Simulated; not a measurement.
# Simulated STM of W(100)-(3x1)-O, bridge site, part 3 of 3

Aim: Tersoff-Hamann images and vacuum spectra of W(100)-(3x1)-O, bridge site.

Plane-wave DFT, PBE, built-in PAW (the session's first sound run).

So far, work function, upper face (eV): step 2 (relaxing the slab) 4.56.

**3. Band densities for the images (continued)**

Level of this step: plane-wave DFT, PBE, built-in PAW; Tersoff-Hamann images.

Band density in the ca plane at fractional y = 0.000, with atoms of W and O within 0.2 Å of it.

Ten steps, logarithmic in the rise over the least value, from '0' (0.00 Å⁻³) to '9' (0.26 Å⁻³), each cell a mean:
```
79999864356666644456788753210000000000000000
78999853345555544556677653210000000000000000
67777643334444444455566543210000000000000000
66765432334444433344555543210000000000000000
67765432334444322344566543210000000000000000
68888753344554322466677543210000000000000000
79999863346666433589898643210000000000000000
68999854456667644688887643210000000000000000
78999864356666534689888643210000000000000000
78999853345555423578787643210000000000000000
67776543334444322355666543210000000000000000
66765432334444333334555543110000000000000000
67765433334444444445565543210000000000000000
68888753334555444556666643210000000000000000
79999864346666544456788753210000000000000000
78999854456667643457788743110000000000000000
78999864356666533578887532100000000000000000
78999864345555433579886322100000000000000000
67876643334444433456653454210000000000000000
67765433333444433233324786310000000000000000
67765443333444433345433665310000000000000000
78888754334554433568774333100000000000000000
79999864346666433589886432100000000000000000
68999864457666543467887642100000000000000000
```
Columns run along c (16.0 Å, from fractional 0.30 to 0.94 of the cell), rows up along a (9.5 Å). Atoms in or near the plane, at fractional coordinates: W at (0.34, 0.00), W at (0.34, 0.33), W at (0.34, 0.67), W at (0.47, 0.00), W at (0.47, 0.34), W at (0.47, 0.67), W at (0.59, 0.02), W at (0.59, 0.32), W at (0.59, 0.67), O at (0.64, 0.17).

Band density in the ca plane at fractional y = 0.000, with atoms of W and O within 0.2 Å of it.

Values in Å⁻³, 13 rows by 16 columns, each cell a mean:
```
0.22 0.31 0.10 0.10 0.16 0.08 0.08 0.16 0.11 0.01 0.00 0.00 0.00 0.00 0.00 0.00
0.10 0.11 0.05 0.05 0.06 0.06 0.07 0.08 0.05 0.01 0.00 0.00 0.00 0.00 0.00 0.00
0.09 0.10 0.04 0.06 0.06 0.05 0.06 0.08 0.05 0.01 0.00 0.00 0.00 0.00 0.00 0.00
0.21 0.30 0.09 0.10 0.16 0.06 0.14 0.25 0.10 0.01 0.00 0.00 0.00 0.00 0.00 0.00
0.22 0.30 0.10 0.09 0.17 0.06 0.15 0.27 0.11 0.01 0.00 0.00 0.00 0.00 0.00 0.00
0.14 0.17 0.06 0.07 0.09 0.05 0.09 0.13 0.07 0.01 0.00 0.00 0.00 0.00 0.00 0.00
0.08 0.08 0.04 0.05 0.05 0.05 0.06 0.07 0.04 0.01 0.00 0.00 0.00 0.00 0.00 0.00
0.18 0.24 0.08 0.08 0.12 0.08 0.08 0.12 0.08 0.01 0.00 0.00 0.00 0.00 0.00 0.00
0.23 0.30 0.11 0.10 0.17 0.07 0.10 0.20 0.13 0.01 0.00 0.00 0.00 0.00 0.00 0.00
0.19 0.26 0.08 0.08 0.12 0.07 0.11 0.21 0.06 0.01 0.00 0.00 0.00 0.00 0.00 0.00
0.08 0.08 0.04 0.05 0.06 0.05 0.04 0.04 0.16 0.09 0.00 0.00 0.00 0.00 0.00 0.00
0.13 0.16 0.06 0.06 0.08 0.06 0.07 0.12 0.06 0.03 0.00 0.00 0.00 0.00 0.00 0.00
0.23 0.31 0.10 0.10 0.17 0.07 0.13 0.23 0.10 0.01 0.00 0.00 0.00 0.00 0.00 0.00
```
Columns run along c (16.0 Å, from fractional 0.30 to 0.94 of the cell), rows up along a (9.5 Å). Atoms in or near the plane, at fractional coordinates: W at (0.34, 0.00), W at (0.34, 0.33), W at (0.34, 0.67), W at (0.47, 0.00), W at (0.47, 0.34), W at (0.47, 0.67), W at (0.59, 0.02), W at (0.59, 0.32), W at (0.59, 0.67), O at (0.64, 0.17).

By hand: a state at energy E under a flat barrier decays with κ = 0.512 √(barrier in eV) Å⁻¹. For the window at +0.3 V the mean barrier is 4.54 − (+0.15) = 4.39 eV, so κ = 1.07 Å⁻¹ for states at the zone centre; the fit gives 1.13 Å⁻¹. It is larger, as for states with momentum along the surface, which decay faster.

Over the biases and setpoints the corrugation runs from 0.70 to 1.5 Å.

**4. A changed input**

A run with a changed input: it repeats the earlier run that gave the images with kpoints.mp_grid.grid from [8, 20, 1] to [2, 5, 1]; its output block differs too.

Contents of input.yaml:

```yaml
crystal:
  lattice:
    - [9.48, 0.0, 0.0]
    - [0.0, 3.16, 0.0]
    - [0.0, 0.0, 25.0258534521]
  atoms:
    - { symbol: W, position: [1.7e-09, 0.0, 0.3396487563] }
    - { symbol: W, position: [0.3333333317, 0.0, 0.3396487563] }
    - { symbol: W, position: [0.6666666667, 0.0, 0.3396487563] }
    - { symbol: W, position: [0.1666666667, 0.5, 0.4027834663] }
    - { symbol: W, position: [0.5000000017, 0.5, 0.4027834663] }
    - { symbol: W, position: [0.8333333317, 0.5, 0.4027834663] }
    - { symbol: W, position: [-0.0022311766, 0.0, 0.4657677263] }
    - { symbol: W, position: [0.33556451, 0.0, 0.4657677263] }
    - { symbol: W, position: [0.6666666667, 0.0, 0.4662047885] }
    - { symbol: W, position: [0.1666666667, 0.5, 0.5279675639] }
    - { symbol: W, position: [0.4999426671, 0.5, 0.5321857664] }
    - { symbol: W, position: [0.8333906663, 0.5, 0.5321857664] }
    - { symbol: W, position: [0.0155234212, 0.0, 0.592543767] }
    - { symbol: W, position: [0.3178099121, 0.0, 0.592543767] }
    - { symbol: W, position: [0.6666666667, 0.0, 0.5882285788] }
    - { symbol: O, position: [0.1666666667, 0.0, 0.644535767] }
kpoints:
  mp_grid: { grid: [2, 5, 1] }
hamiltonian:
  xc: pbe
scf:
  occupations: { method: fermi_dirac, width: 0.05 }
  convergence: { dr2_threshold: 1.0e-09 }
  n_extra_bands: 31
efield:
  axis: 3
  dipole_correction: true
  ramp_position: 0.97
  ramp_width: 0.06
output:
  band_densities: [{ e_range: [-1.0, 0] }, { e_range: [0, 1.0] }]
  write_potential: true
  write_density: true
  volumetric_format: npy
```

Launch:

```
$ dft run input.yaml --threads 4 --pin off --max-ram 6144MiB --backend cpu --events-out ev --progress --plain --runs-dir out
```

Numbers of over 12 decimals in the logs are rounded to 6 here.

The program printed:

```text
[...]
Crystal: 16 atoms, lattice volume = 749.694 Å³
Basis set: ecut = 420 eV, 14703 PW (Γ)
Bands: 139, of which v1, the nominal top of the filled ones, is band 108 counted from 1 (107 counted from 0)
Symmetry: 4 space group operations
[...]
k-points: 6 of 10
[...]
SCF iter   1: F=—  HF=-156326.278776 eV  |F-HF|=—  |Δ(HF+E_count)|=         —  Δρ=7.00e-3  dr2=2.08e0  ethr=1.77e-3  p=-0.070 e·Å  D=-1.70e-2 V/Å  ΔV_dip=0.42 eV  dr2_dipole=4.77e-1  V_vac-E_F(+/−)=4.74/4.32 eV  ⟨swp⟩=10.2  Hψ=4030  notcnv=0  defer=39
[...]
SCF iter  13: F=-156326.166049 eV  HF=-156326.166049 eV  |F-HF|=8.73e-11  |Δ(HF+E_count)|=   4.42e-9  Δρ=1.70e-7  dr2=8.34e-10  ethr=1.00e-12  p=-0.042 e·Å  D=-1.01e-2 V/Å  ΔV_dip=0.25 eV  dr2_dipole=8.74e-11  V_vac-E_F(+/−)=4.48/4.23 eV  ⟨swp⟩=14.0  Hψ=2781  notcnv=0
SCF 1 converged in 13 iterations: F = -156326.166049 eV  dr2 = 8.34e-10
[...]
WARN: The output density's exchange-correlation potential varies sharply where the density is thin. Do not read a vacuum level from v_tot or v_xc, or from such a field of the output density. On a cell that repeats whose density bears no net charge and no dipole along the vacuum's axis use v_es (v_loc + v_h of the components); under efield.dipole_correction with no amplitude use v_es + v_field, which holds any externa [...]
SCF converged after 13 iterations
Free energy (F): -156326.166049 eV
[...]
Internal energy: -156326.017769 eV  (E = F + TS)
E sigma→0 (E₀):  -156326.091909 eV
Entropy (-TS):   -0.148281 eV (-9.268 meV/atom)
Fermi energy:    4.401615 eV
Dipole field:    D = -0.010049 V/Å  (p = -0.041634 e·Å, saw-weighted, corrected)
Work function:   Φ+ = 4.4824 eV   Φ− = 4.2309 eV
[...]
--- Band table (eV; the first three rows and the last of 6) ---
  k-point 0: bands = [... 104 lower, 3.8168, 3.8210, 4.0743, 4.1103, 4.4675, 4.4796, 4.5556, 4.5638, ... 27 higher]
  k-point 1: bands = [... 104 lower, 3.7857, 3.9007, 4.1271, 4.1561, 4.2873, 4.2915, 4.4094, 4.4657, ... 27 higher]
  k-point 2: bands = [... 104 lower, 4.4736, 4.4826, 4.5928, 4.6328, 4.6747, 4.9314, 5.0398, 5.0649, ... 27 higher]
  k-point 5: bands = [... 104 lower, 3.9355, 4.2302, 4.3636, 4.5209, 4.6936, 4.8043, 5.0877, 5.3004, ... 27 higher]
--- Band densities, each state counted as filled ---
  window                                       electrons  max residual (eV)  cut levels
  e_range: [-1, 0]                             13.800000             3.4e-6           0
  e_range: [0, 1]                              13.800000             3.0e-4           0
```

Run time: 26 s. Hardware: 4 threads of Arm Neoverse V2, shared host; peak memory 2.3 GiB.

| quantity | this run | earlier run | difference |
| --- | --- | --- | --- |
| work function, upper face (eV) | 4.482 | 4.536 | -0.054 |
| work function, lower face (eV) | 4.231 | 4.251 | -0.020 |
| dipole along the normal (e·Å) | -0.04163 | -0.04722 | 0.0056 |
| decay constant at -1 V (Å⁻¹) | 1.198 | 1.193 | 0.0046 |
| corrugation at -1 V, setpoint from 3.5 Å (Å) | 0.7845 | 0.8991 | -0.11 |
| decay constant at +1 V (Å⁻¹) | 1.107 | 1.099 | 0.0082 |
| corrugation at +1 V, setpoint from 3.5 Å (Å) | 1.449 | 1.468 | -0.019 |

What moves beyond 0.01 in its unit (for the dipole 0.5 % and 5e-5 e·Å, for corrugations under 0.1 Å a tenth of their size): dipole along the normal (+0.00559 e·Å), corrugation at -1 V, setpoint from 3.5 Å (-0.115 Å), work function, upper face (-0.0535 eV), work function, lower face (-0.0198 eV) and corrugation at +1 V, setpoint from 3.5 Å (-0.0189 Å).

The change shows in the results, which are not taken further.

**5. A changed input: kpoints.mp_grid.shift = [0.5, 0.5, 0.0]**

Another changed input: it repeats the earlier run that gave the images with kpoints.mp_grid.shift to [0.5, 0.5, 0.0]; its output block differs too.

input.yaml, as its differences from that of step 4:

```diff
@@ -23,3 +23,3 @@
 kpoints:
-  mp_grid: { grid: [2, 5, 1] }
+  mp_grid: { grid: [8, 20, 1], shift: [0.5, 0.5, 0.0] }
 hamiltonian:
```

The program printed:

```text
[...]
Crystal: 16 atoms, lattice volume = 749.694 Å³
Basis set: ecut = 420 eV, 14703 PW (Γ)
Bands: 139, of which v1, the nominal top of the filled ones, is band 108 counted from 1 (107 counted from 0)
Symmetry: 4 space group operations
[...]
k-points: 40 of 160
[...]
SCF iter   1: F=—  HF=-156326.338853 eV  |F-HF|=—  |Δ(HF+E_count)|=         —  Δρ=6.95e-3  dr2=2.12e0  ethr=1.77e-3  p=-0.070 e·Å  D=-1.70e-2 V/Å  ΔV_dip=0.42 eV  dr2_dipole=5.12e-1  V_vac-E_F(+/−)=4.77/4.35 eV  ⟨swp⟩=9.6  Hψ=26659  notcnv=0  defer=246
[...]
SCF iter  12: F=-156326.234176 eV  HF=-156326.234176 eV  |F-HF|=5.82e-11  |Δ(HF+E_count)|=  5.82e-10  Δρ=8.45e-8  dr2=1.79e-10  ethr=1.00e-12  p=-0.047 e·Å  D=-1.14e-2 V/Å  ΔV_dip=0.29 eV  dr2_dipole=1.16e-11  V_vac-E_F(+/−)=4.54/4.25 eV  ⟨swp⟩=14.0  Hψ=18000  notcnv=0
SCF 1 converged in 12 iterations: F = -156326.234176 eV  dr2 = 1.79e-10
[...]
SCF converged after 12 iterations
Free energy (F): -156326.234176 eV
[...]
Internal energy: -156326.092976 eV  (E = F + TS)
E sigma→0 (E₀):  -156326.163576 eV
Entropy (-TS):   -0.141200 eV (-8.825 meV/atom)
Fermi energy:    4.364230 eV
Dipole field:    D = -0.011392 V/Å  (p = -0.047199 e·Å, saw-weighted, corrected)
Work function:   Φ+ = 4.5369 eV   Φ− = 4.2518 eV
[...]
--- Band table (eV; the first three rows and the last of 40) ---
  k-point 0: bands = [... 104 lower, 3.8084, 3.8574, 4.0339, 4.1078, 4.3335, 4.5005, 4.5593, 4.7042, ... 27 higher]
  k-point 1: bands = [... 104 lower, 3.7924, 3.9162, 4.0261, 4.1043, 4.2667, 4.3481, 4.5002, 4.5539, ... 27 higher]
  k-point 2: bands = [... 104 lower, 3.8427, 3.9073, 3.9877, 4.0621, 4.2773, 4.3268, 4.4551, 4.4936, ... 27 higher]
  k-point 39: bands = [... 104 lower, 4.2422, 4.3939, 4.6057, 4.6849, 4.7586, 4.7946, 5.3899, 5.6749, ... 27 higher]
--- Band densities, each state counted as filled ---
  window                                       electrons  max residual (eV)  cut levels
  e_range: [-1, 0]                             13.600000             2.9e-6           0
  e_range: [0, 1]                              13.800000             3.2e-4           0
```

The job ended after 3.3 min (4 threads; peak memory 5.2 GiB; 13 min of CPU time).

This step gave:

* energy at zero smearing: -156326.1636 eV
* work function, upper face: 4.537 eV
* work function, lower face: 4.252 eV
* dipole along the normal: -0.04720 e·Å
* decay constant at -1 V: 1.191 Å⁻¹
* decay constant at +1 V: 1.098 Å⁻¹
* step between the vacuum levels: 0.2851 eV

Tip height over the top atom over a1 and a2. Constant current at the density 6.570e-06 e/Å^3, sample bias -1 V.

Ten even steps from '0' (2.80 Å) to '9' (3.71 Å):
```
6421124578899999999876
6421124578899999999876
6421124578899999999876
6421124578899999999876
5421124578899999999876
5420024578899999999876
5420024578899999999876
5420013578899999999876
5420013578899999999876
5410013578899999999876
5410013568899999999876
5310013568899999999876
5410013568899999999876
5410013578899999999876
5420013578899999999876
5420013578899999999876
5420024578899999999876
5420024578899999999876
5421124578899999999876
6421124578899999999876
6421124578899999999876
6421124578899999999876
6421124578899999999876
6421124578899999999876
```
Columns: a1 from 0 to 0.984; rows upwards: a2 from 0 to 0.958.

Tip height over the top atom over a1 and a2. Constant current at the density 1.906e-05 e/Å^3, sample bias +1 V.

Ten even steps from '_' (2.43 Å) to '@' (3.85 Å):
```
++--::::::::--++**##%%%%@@@@@@@@@@@@%%##**++
++--::::::::--++**##%%%%@@@@@@@@@@@@%%##**++
++--::::..::--++**##%%%%@@@@@@@@@@@@%%##**++
++--::....::--++**##%%%%@@@@@@@@@@@@%%##**++
++--::....::--==**##%%%%@@@@@@@@@@@@%%##**++
++--::....::--==**##%%%%@@@@@@@@@@@@%%##**++
++--::......--==**##%%%%@@@@@@@@@@@@%%##**++
==--..____..--==**##%%%%@@@@@@@@@@@@%%##**++
==--..____..--==**##%%%%@@@@@@@@@@@@%%##**++
==--..____..--==**##%%%%@@@@@@@@@@@@%%##**++
==--..____..--==**##%%%%@@@@@@@@@@@@%%##**++
==--..____..--==**##%%%%@@@@@@@@@@@@%%##**++
==--..____..--==**##%%%%@@@@@@@@@@@@%%##**++
==--..____..--==**##%%%%@@@@@@@@@@@@%%##**++
==--..____..--==**##%%%%@@@@@@@@@@@@%%##**++
==--..____..--==**##%%%%@@@@@@@@@@@@%%##**++
++--::......--==**##%%%%@@@@@@@@@@@@%%##**++
++--::....::--==**##%%%%@@@@@@@@@@@@%%##**++
++--::....::--==**##%%%%@@@@@@@@@@@@%%##**++
++--::....::--++**##%%%%@@@@@@@@@@@@%%##**++
++--::::..::--++**##%%%%@@@@@@@@@@@@%%##**++
++--::::::::--++**##%%%%@@@@@@@@@@@@%%##**++
++--::::::::--++**##%%%%@@@@@@@@@@@@%%##**++
++--::::::::--++**##%%%%@@@@@@@@@@@@%%##**++
```
Columns: a1 from 0 to 0.984; rows upwards: a2 from 0 to 0.958.

| quantity | this run | earlier run | difference |
| --- | --- | --- | --- |
| work function, upper face (eV) | 4.537 | 4.536 | 9.6e-4 |
| work function, lower face (eV) | 4.252 | 4.251 | 0.0011 |
| dipole along the normal (e·Å) | -0.04720 | -0.04722 | 2.5e-5 |
| decay constant at -1 V (Å⁻¹) | 1.191 | 1.193 | -0.0025 |
| corrugation at -1 V, setpoint from 3.5 Å (Å) | 0.9329 | 0.8991 | 0.034 |
| decay constant at +1 V (Å⁻¹) | 1.098 | 1.099 | -0.0010 |
| corrugation at +1 V, setpoint from 3.5 Å (Å) | 1.435 | 1.468 | -0.033 |

What moves beyond 0.01 in its unit (for the dipole 0.5 % and 5e-5 e·Å, for corrugations under 0.1 Å a tenth of their size): corrugation at -1 V, setpoint from 3.5 Å (+0.0338 Å) and corrugation at +1 V, setpoint from 3.5 Å (-0.0328 Å).

**6. Summary of results**

```
work function                                                         : 4.54 eV
filled states, sample bias -0.3 V, setpoint the mean density at 3.5 Å : corrugation 0.78 Å, highest 1.6 Å off the nearest upper atom (W)
filled states, sample bias -1 V, setpoint the mean density at 3.5 Å   : corrugation 0.90 Å, highest 1.6 Å off the nearest upper atom (W)
filled states, sample bias -2 V, setpoint the mean density at 3.5 Å   : corrugation 0.70 Å, highest 1.6 Å off the nearest upper atom (W)
empty states, sample bias +0.3 V, setpoint the mean density at 3.5 Å  : corrugation 1.4 Å, highest 1.6 Å off the nearest upper atom (W)
empty states, sample bias +1 V, setpoint the mean density at 3.5 Å    : corrugation 1.5 Å, highest over W
empty states, sample bias +2 V, setpoint the mean density at 3.5 Å    : corrugation 1.3 Å, highest over W
```

What this shows: The bright spots lie over a site between the upper atoms in the filled states and over a site between the upper atoms or, by bias and height, over W in the empty states, with corrugations from 0.70 to 1.5 Å. Between 3 and 5 Å the density falls as exp(−2κz) with κ from 1.06 to 1.22 Å⁻¹, so the current drops by a factor of 8.3 to 11 per ångström. The Tersoff-Hamann model takes an s-wave tip and leaves out forces between tip and sample. The in-plane cell was held at the value typed in, not relaxed. Spin-orbit coupling is left out, which matters for the bands of elements this heavy.

[Logs are printed without paths, hosts, clocks, repeated set-up lines and the standing remarks that a program may print on its own settings, such as how far it seeks lower states.]

[Hosts, paths, dates, database ids (printed as entryN), source tags and the programs' standing remarks are cut or masked in the printed files.]
